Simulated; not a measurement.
**How well the gap of GaN (honeycomb multilayer) can be computed**

Aim: a best estimate of the quasiparticle gap of GaN (honeycomb multilayer), with each correction and its cost laid out.

Main program and level: unnamed code; density functionals, hybrids, G0W0, plane waves, PAW.

This is a report of a sequence of runs, with most program output left out.

**1. Set-up**

The cell holds 4 atoms: 2 Ga and 2 N. Cell: a = 3.267 Å, b = 3.267 Å, c = 28.100 Å, α = 90.0°, β = 90.0°, γ = 120.0°. Regions: layer 1 (GaN-hc), 2 atoms (1 Ga and 1 N); layer 2 (GaN-hc), 2 atoms (1 Ga and 1 N). Vacuum lies along c.

As a file:

```cif
data_structure
_symmetry_space_group_name_H-M 'P 1'
_symmetry_Int_Tables_number 1
_cell_length_a 3.2667
_cell_length_b 3.2667
_cell_length_c 28.1000
_cell_angle_alpha 90.000
_cell_angle_beta 90.000
_cell_angle_gamma 120.000
_cell_volume 259.68
loop_
_atom_site_label
_atom_site_type_symbol
_atom_site_fract_x
_atom_site_fract_y
_atom_site_fract_z
_atom_site_occupancy
Ga1 Ga 0.33333 0.66667 0.45896 1
N2 N 0.66667 0.33333 0.45642 1
Ga3 Ga 0.66667 0.33333 0.54104 1
N4 N 0.33333 0.66667 0.54358 1
```

The structure was relaxed with PBE-D3(BJ). The runs that relaxed it are not among those shown. The Coulomb interaction is cut off across the vacuum.

**2. PBE bands**

The cheap functional maps the bands first; the places of the edges decide which points the dearer methods must see.

This step: DFT, PBE, plane waves, PAW; PAW set soft_1.

File input.yaml:

```yaml
crystal:
  lattice:
    - [3.2666589808, 0.0, 0.0]
    - [-1.6333294904, 2.8290096629, 0.0]
    - [0.0, 0.0, 28.1]
  atoms:
    - { symbol: Ga, position: [0.3333333333, 0.6666666667, 0.4589576017] }
    - { symbol: "N", position: [0.6666666667, 0.3333333333, 0.456421385] }
    - { symbol: Ga, position: [0.6666666667, 0.3333333333, 0.5410423983] }
    - { symbol: "N", position: [0.3333333333, 0.6666666667, 0.543578615] }
  periodic: [true, true, false]
kpoints:
  mp_grid: { grid: [6, 6, 1] }
  band_path:
    path:
      - [0, 0, 0]
      - [0.5, 0, 0]
      - [0.3333333333333, 0.3333333333333, 0]
      - [0, 0, 0]
    npoints: 10
hamiltonian:
  xc: pbe
  pseudopotentials: { kind: paw, paw: { folder: soft_1 } }
scf:
  occupations: { method: fermi_dirac, width: 0.02 }
  n_extra_bands: 5
output:
  eigenvalues: true
  write_density: true
  write_potential: true
  elf: true
  volumetric_format: npy
```

Started as:

```bash
$ dft run input.yaml --threads 4 --pin off --max-ram 17510MiB --backend cpu --events-out ev --progress --plain --runs-dir out
```

Elapsed: 1.7 s, on 4 threads of Arm Neoverse V2, shared host; peak memory 0.52 GiB; 6.2 s of CPU time.

Numbers from this step:

| Property | Result |
| --- | --- |
| filled bands | 18 |
| gap | 2.041 eV |
| valence top at | k = (0.200, 0.200, 0.000) |
| conduction bottom at | Γ |
| least direct gap | 2.382 eV |
| cell height | 28.10 Å |
| thickness between outer atoms | 2.449 Å |
| ionisation potential (top face) | 5.331 eV |
| electron affinity (top face) | 3.290 eV |

The gap is indirect, with the least direct gap 0.34 eV higher.

Electronic bands along the path, in eV, zero at the top of the highest nominally filled band:

| point | band 15 | band 16 | band 17 | band 18 | band 19 | band 20 | band 21 | band 22 |
| --- | --- | --- | --- | --- | --- | --- | --- | --- |
| Γ | -0.92 | -0.92 | -0.34 | -0.34 | 2.04 | 3.64 | 4.78 | 5.09 |
| halfway | -2.77 | -1.94 | -1.13 | -0.20 | 4.19 | 4.52 | 5.75 | 6.30 |
| M | -2.76 | -1.84 | -1.63 | -0.28 | 4.04 | 5.33 | 6.26 | 6.30 |
| halfway | -3.89 | -2.81 | -1.32 | -0.28 | 4.98 | 6.19 | 6.61 | 7.11 |
| K | -5.03 | -3.68 | -0.69 | -0.69 | 6.03 | 6.03 | 7.76 | 7.88 |
| halfway | -2.84 | -2.41 | -1.74 | -0.06 | 4.79 | 4.80 | 6.47 | 6.64 |
| Γ | -0.92 | -0.92 | -0.34 | -0.34 | 2.04 | 3.64 | 4.78 | 5.09 |

Electrostatic potential energy in the ca plane at fractional y = 0.333, with atoms of N and Ga within 0.2 Å of it. With pseudopotentials it is smooth inside the atoms' cores, unlike the true potential.

Ten even steps from '0' (-16 eV) to '9' (1 eV), each cell a mean:
```
99999999999999999999852477522225899999999999
99999999999999999999500056259951689999999999
99999999999999999999300036179981689999999999
99999999999999999999600057249952689999999999
99999999999999999999853477622236899999999999
99999999999999999998742357776678999999999999
99999999999999999988631257887789999999999999
99999999999999999998753467765578999999999999
```
Columns run along c (16.0 Å, from fractional 0.17 to 0.74 of the cell; values clipped at the 3rd and 97th percentile), rows up along a (3.3 Å). Atoms in or near the plane, at fractional coordinates: N at (0.46, 0.67), Ga at (0.54, 0.67).

ELF in the ca plane at fractional y = 0.333, with atoms of N and Ga within 0.2 Å of it. It is the smooth field of the valence electrons, not physical close to the nuclei.

Ten even steps from '0' (0.00) to '9' (0.81), each cell a mean:
```
00000000000000000135788862122222210000000000
00000000000000001257996994210012210000000000
00000000000000001358972795210012210000000000
00000000000000001247997984210022210000000000
00000000000000000135788752123333210000000000
00000000000000000012333321245664310000000000
00000000000000000001222211256765310000000000
00000000000000000012333321245554210000000000
```
Columns run along c (16.0 Å, from fractional 0.17 to 0.74 of the cell), rows up along a (3.3 Å). Atoms in or near the plane, at fractional coordinates: N at (0.46, 0.67), Ga at (0.54, 0.67).

**3. PBE+SOC**

Spin-orbit coupling can split or shift the edges; a non-collinear run measures by how much.

This step: DFT, PBE with spin-orbit coupling, plane waves, PAW; PAW set soft_1.

File input.yaml:

```yaml
crystal:
  lattice:
    - [3.2666589808, 0.0, 0.0]
    - [-1.6333294904, 2.8290096629, 0.0]
    - [0.0, 0.0, 28.1]
  atoms:
    - { symbol: Ga, position: [0.3333333333, 0.6666666667, 0.4589576017] }
    - { symbol: "N", position: [0.6666666667, 0.3333333333, 0.456421385] }
    - { symbol: Ga, position: [0.6666666667, 0.3333333333, 0.5410423983] }
    - { symbol: "N", position: [0.3333333333, 0.6666666667, 0.543578615] }
  periodic: [true, true, false]
kpoints:
  mp_grid: { grid: [6, 6, 1] }
  band_path:
    path:
      - [0.0, 0.0, 0.0]
      - [0.5, 0.0, 0.0]
      - [0.3333333333, 0.3333333333, 0.0]
      - [0.2, 0.2, 0.0]
    npoints: 1
hamiltonian:
  xc: pbe
  pseudopotentials: { kind: paw_fr, paw: { folder: soft_1 } }
scf:
  occupations: { method: fixed }
  n_extra_bands: 10
magnetization:
  noncollinear: true
  spin_orbit: true
output:
  eigenvalues: true
```

The job ended after 6 s (4 threads; peak memory 1 GiB).

Numbers from this step:

```
gap                             : 2.041 eV
valence top at                  : k = (0.200, 0.200, 0.000)
conduction bottom at            : Γ
least direct gap                : 2.379 eV
ionisation potential (top face) : 5.331 eV
electron affinity (top face)    : 3.290 eV
```

The gap is that of PBE.

**4. HSE06**

The screened hybrid is the usual rung above semilocal functionals: a quarter of exact exchange, cut off beyond a few ångström.

This step: DFT, HSE06, plane waves, PAW; PAW set soft_1.

input.yaml, as its differences from that of step 3:

```diff
@@ -21,11 +21,12 @@
 hamiltonian:
-  xc: pbe
-  pseudopotentials: { kind: paw_fr, paw: { folder: soft_1 } }
+  xc: hse06
+  pseudopotentials: { kind: paw, paw: { folder: soft_1 } }
 scf:
   occupations: { method: fixed }
-  n_extra_bands: 10
-magnetization:
-  noncollinear: true
-  spin_orbit: true
+  n_extra_bands: 5
 output:
   eigenvalues: true
+  write_density: true
+  write_potential: true
+  elf: true
+  volumetric_format: npy
```

Wall time 36 s (4 threads); peak memory 3 GiB; 2.2 min of CPU time.

This step gave:

| Quantity | Value |
| --- | --- |
| gap | 3.300 eV |
| valence top at | k = (0.200, 0.200, 0.000) |
| conduction bottom at | Γ |
| least direct gap | 3.607 eV |
| ionisation potential (top face) | 6.037 eV |
| electron affinity (top face) | 2.737 eV |

The gap stands +1.26 eV against PBE.

**5. G0W0, 6×6×1 mesh, 127 empty bands, screening to 36 eV, PAW set soft_1 files**

G0W0 replaces the xc potential by the self-energy, built once from these orbitals. Only a window of levels is corrected, while the sums run over the empty bands that the input names. This step takes PAW set soft_1 files.

This step: G0W0 on PBE, plane waves, PAW; PAW set soft_1.

File input.yaml:

```yaml
crystal:
  lattice:
    - [3.2666589808, 0.0, 0.0]
    - [-1.6333294904, 2.8290096629, 0.0]
    - [0.0, 0.0, 28.1]
  atoms:
    - { symbol: Ga, position: [0.3333333333, 0.6666666667, 0.4589576017] }
    - { symbol: "N", position: [0.6666666667, 0.3333333333, 0.456421385] }
    - { symbol: Ga, position: [0.6666666667, 0.3333333333, 0.5410423983] }
    - { symbol: "N", position: [0.3333333333, 0.6666666667, 0.543578615] }
  periodic: [true, true, false]
kpoints:
  mp_grid: { grid: [6, 6, 1] }
hamiltonian:
  xc: pbe
  pseudopotentials: { kind: paw, paw: { folder: soft_1 } }
scf:
  occupations: { method: fixed }
gw:
  n_empty_bands: 127
  ecut_chi: 36
  qp_bands: [v2, c2]
  qp_kpoints: band_edges
  screening: { model: contour_deformation }
```

It took 12 s on 4 threads; peak memory 0.76 GiB.

This step gave:

- bands summed: 145
- plane waves in the screening matrix: 141
- G0W0 gap on the mesh: 3.601 eV
- k of the valence top: 0.1667, 0.1667, 0
- k of the conduction bottom: 0, 0, 0
- starting gap on the mesh: 2.104 eV
- least direct G0W0 gap on the computed points: 3.867 eV

The gap on the mesh goes from 2.10 eV to 3.60 eV, a correction of +1.50 eV. Between the two edge states, bare exchange in place of the xc potential would open the gap by 7.74 eV, and correlation takes back 6.24 eV. The start differs from the 2.04 eV found before because this mesh misses an edge.

**6. G0W0, 6×6×1 mesh, 309 empty bands, screening to 65 eV, PAW set soft_1 files**

Another rung: the empty bands reach about as high as the screening cutoff, so the two stay in balance.

input.yaml, as its differences from that of step 5:

```diff
@@ -18,5 +18,6 @@
   occupations: { method: fixed }
+  convergence: { dr2_threshold: 1.0e-10 }
 gw:
-  n_empty_bands: 127
-  ecut_chi: 36
+  n_empty_bands: 309
+  ecut_chi: 65.0
   qp_bands: [v2, c2]
```

Wall time 41 s (4 threads); peak memory 1.6 GiB.

Numbers from this step:

* bands summed: 327
* plane waves in the screening matrix: 301
* q-points in the mesh: 36
* G0W0 gap on the mesh: 3.707 eV
* k of the valence top: 0.1667, 0.1667, 0
* k of the conduction bottom: 0, 0, 0
* starting gap on the mesh: 2.104 eV
* Z at the valence top: 0.7481
* Z at the conduction bottom: 0.8033
* least direct G0W0 gap on the computed points: 3.987 eV

Against the run with 6×6×1 mesh, 127 empty bands, screening to 36 eV, PAW set soft_1 files, the gap moves by +0.11 eV.

Limits: finite bands, cutoff and mesh; coarse mesh for a sheet; no spin-orbit coupling. v1 is the top filled band, c1 the lowest empty one. Levels before and after the correction, in eV, zero at the valence-band top of each column:

|  | conduction bottom | valence top |
| --- | --- | --- |
| Kohn-Sham | 2.10 | 0.00 |
| G0W0 | 3.71 | 0.00 |

|  | level | occupation | energy (eV) |
| --- | --- | --- | --- |
| Kohn-Sham | Γ v2-v1 | 2 | -0.278 |
| Kohn-Sham | Γ c1 | 0 | 2.104 |
| Kohn-Sham | Γ c2 | 0 | 3.699 |
| Kohn-Sham | (0.167 0.167 0) v2 | 2 | -1.672 |
| Kohn-Sham | (0.167 0.167 0) v1 | 2 | 0.000 |
| Kohn-Sham | (0.167 0.167 0) c1 | 0 | 4.855 |
| Kohn-Sham | (0.167 0.167 0) c2 | 0 | 4.861 |
| G0W0 | Γ v2-v1 | 2 | -0.280 |
| G0W0 | Γ c1 | 0 | 3.707 |
| G0W0 | Γ c2 | 0 | 5.681 |
| G0W0 | (0.167 0.167 0) v2 | 2 | -1.780 |
| G0W0 | (0.167 0.167 0) v1 | 2 | 0.000 |
| G0W0 | (0.167 0.167 0) c1 | 0 | 6.552 |
| G0W0 | (0.167 0.167 0) c2 | 0 | 6.361 |

How the two edges are built up, in eV (the quasiparticle level is the starting level plus Σx plus Σc less Vxc):

| run | edge | start | Σx | Σc | Vxc | Z | QP |
| --- | --- | --- | --- | --- | --- | --- | --- |
| 145 bands | valence top | -5.39 | -21.13 | 3.34 | -17.33 | 0.75 | -5.86 |
| 145 bands | conduction bottom | -3.29 | -9.84 | -2.90 | -13.77 | 0.81 | -2.25 |
| 327 bands | valence top | -5.39 | -21.13 | 3.16 | -17.33 | 0.75 | -6.04 |
| 327 bands | conduction bottom | -3.29 | -9.84 | -2.98 | -13.77 | 0.80 | -2.33 |

**7. The ladder**

Times are wall times on 4 threads of Arm Neoverse V2, shared host, good to a factor of about two. G0W0 rows are gaps on the mesh, lowered by the amount that the mesh misses the start's edges, a rough step that assumes the same correction there.

| level | gap (eV) | least direct gap (eV) | time |
| --- | --- | --- | --- |
| PBE | 2.04 | 2.38 | 1.7 s |
| PBE+SOC | 2.04 | 2.38 | 6 s |
| HSE06 | 3.30 | 3.61 | 36 s |
| G0W0@PBE (127 empty bands) | 3.54 | - | 12 s |
| G0W0@PBE (309 empty bands) | 3.64 | - | 41 s |

**8. Adding up the best estimate**

| term | eV | running total (eV) |
| --- | --- | --- |
| G0W0 on the mesh, top rung | 3.707 | 3.707 |
| to the limit, by a line in one over the bands through the two top rungs | +0.084 | 3.791 |
| band edges off the mesh | −0.064 | 3.727 |
| spin-orbit change, from PBE | +0.0003 | 3.727 |

**9. What came out**

| Property | Result |
| --- | --- |
| PBE gap | 2.04 eV, indirect |
| HSE06 | 3.30 eV |
| G0W0, top rung on the mesh | 3.71 eV |
| best estimate, G0W0@PBE with spin-orbit change | 3.73 eV |
| GW settings of the top rung | 6×6×1 mesh, 309 empty bands, screening to 65 eV, PAW set soft_1 files |
| known limits | one-shot GW, static lattice; one k mesh, untested; coarse mesh for a sheet |

The best estimate for G0W0@PBE is 3.73 eV, indirect by PBE+SOC, against 2.04 eV at the start (both with spin-orbit coupling). The limit rests on the two highest rungs, unchecked by another pair. The term for edges off the mesh assumes that the correction there equals that on the mesh, which is rough. Among the functionals HSE06 comes nearest: −0.43 eV from the estimate. All runs took 96 s, 55 % of it in G0W0. The mesh in the plane is coarse for a sheet; gap and any exciton binding can still move on denser ones.

[Paths, hosts, dates, memory and timing lines, banners, echoed tables and standing remarks are left out of the program output.]

[Logs are printed without paths, hosts, clocks, repeated set-up lines and the standing remarks that a program may print on its own settings, such as how far it seeks lower states.]

[Runs of the session that timed out or met a known fault of the program may be left out.]

[Cells called generated may have been cut or substituted from an entry of the Crystallography Open Database or the Materials Project.]

[Hosts, paths, dates, database ids (printed as entryN), source tags and the programs' standing remarks are cut or masked in the printed files.]
